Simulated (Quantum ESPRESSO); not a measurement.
# Voltage at the next charge: Nb2CS2 MXene, 1 layer against an electrode

Method. Quantum ESPRESSO 7.5, PBEsol, GBRV ultrasoft; ESM with bc3, a metal electrode 5.17 Å above the top atoms; cell area 9.331 Å²; ions fixed. V is the potential energy of an electron at the electrode over the slab's Fermi level, divided by e, so that it equals the work function at zero charge; positive charge removes electrons.

| charge (e a cell) | V (V) |
| --- | --- |
| 0 | 5.637 |
| 0.0129 | 6.694 |
| 0.0258 | 7.761 |

One more run was made and is withheld. What is V at a charge of 0.0516 e, and what capacitance do the rows imply?

**Worked estimate.** The last two rows give dV/dq = (7.761 − 6.694)/(0.0258 − 0.0129) = 82.7 V/e, so C = 1602/(9.331 × 82.7) = 2.08 µF/cm², an effective gap of 8.854/2.08 = 4.27 Å. At constant C, V = 7.761 + 82.7 × 0.0258 = 9.89 V.

**The withheld run.** V = 9.906 V; the estimate misses by −0.01 V, 0.5 % of the step. Over the three intervals C goes 2.09, 2.08 and 2.07 µF/cm².

**Limits.** Vacuum fills the gap; a dielectric or electrolyte would change C. The slab is thin.

Measured cost of this study's runs, whether or not they are used above (Quantum ESPRESSO's pw.x, SCF, PBEsol, Nb2CS2, 5 atoms, k-mesh 24×24×1, cutoff 40 Ry): 4 runs, 3.3 to 4.5 min each, on 4 MPI ranks of Arm Neoverse V2, shared host.
